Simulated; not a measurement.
## Li3ClO (model cell, started as antiperovskite): heat capacity C_V against temperature, fitted and tested on a withheld row

System: Li3ClO (model cell, started as antiperovskite), 1 Cl, 1 O and 3 Li in the cell, space group Pm-3m. Cell as run: a = 3.840, b = 3.840, c = 3.840 Å, angles 90.0, 90.0, 90.0°, 5 atoms. From the study “Li3ClO (model cell, started as antiperovskite): phonons and vibrational spectra”.

Method: DFT PBEsol, scalar-relativistic, plane waves, PAW. Settings shared by all rows: cutoff 420 eV, 8×8×8 k-mesh, 4×4×4 q-mesh, fixed occupations. Without the field, the optical modes at Γ span 151 to 558 cm⁻¹. With the macroscopic field of the longitudinal modes the top of the zone-centre spectrum lies at 650 cm⁻¹, against 558 cm⁻¹ without it. The starting cell was built on a prototype and not taken from a measurement, so the phase need not exist. These are harmonic frequencies at zero temperature: anharmonic shifts, linewidths and thermal expansion are left out.

Harmonic thermodynamic functions per atom, from the density of states. Interpolated from a 4×4×4 q mesh.

The table, with one value held back:

```
temperature (K)  heat capacity C_V (J/mol-atom/K)
              0                              0.00
             50                              3.22
            100                              9.12
            200                             16.68
            300                             20.31
            400                             22.07
            500                             23.01
            600                             23.57
            700                             23.91
            800                             24.15
            900                             24.31
           1000                                 ?
```

Fit the rows given and predict the heat capacity C_V at temperature = 1000 K.

**Law.** At high temperature the harmonic heat capacity approaches 3R as C_V = 3R (1 − Θ²/20T² + b/T⁴), a parabola in 1/T², with Θ the second-moment Debye temperature. Only rows above 0.85 × 3R are used. In symbols, C_V = c0 + c1 w + c2 w², w = 10⁴/T², with heat capacity C_V in J/mol-atom/K.

**Fit.** Least squares on 6 rows gives c0 = 24.9403, c1 = -52.3157 and c2 = 102.234.

```
temperature (K)         w  computed     fit  computed − fit
            400    0.0625     22.07  22.070           0.000
            500      0.04     23.01  23.011          -0.001
            600  0.027778     23.57  23.566           0.004
            700  0.020408     23.91  23.915          -0.005
            800  0.015625     24.15  24.148           0.002
            900  0.012346     24.31  24.310           0.000
```

The intercept, 24.94, stands against 3R = 24.94 J/(mol K). From the linear term, Θ = √(−20 × 10⁴ c1 / c0) = 648 K.

**Prediction.** At temperature = 1000 K, w = 0.01, so the law predicts 24.427 J/mol-atom/K. The computed value is 24.43 J/mol-atom/K, within one unit of its last digit of the prediction. The row lies beyond the fitted rows, so this is an extrapolation. The miss is of the size of the rounding of the printed values.

Measured cost: 2.1 min on 8 threads of Arm Neoverse V2, shared host (DFPT phonons, PBEsol, Li3ClO, 5 atoms, k-mesh 8×8×8, cutoff 420 eV, q-mesh 4×4×4).

[Logs are printed without paths, hosts, clocks, repeated set-up lines and the standing remarks that a program may print on its own settings, such as how far it seeks lower states.]

[Hosts, paths, dates, database ids (printed as entryN), source tags and the programs' standing remarks are cut or masked in the printed files.]
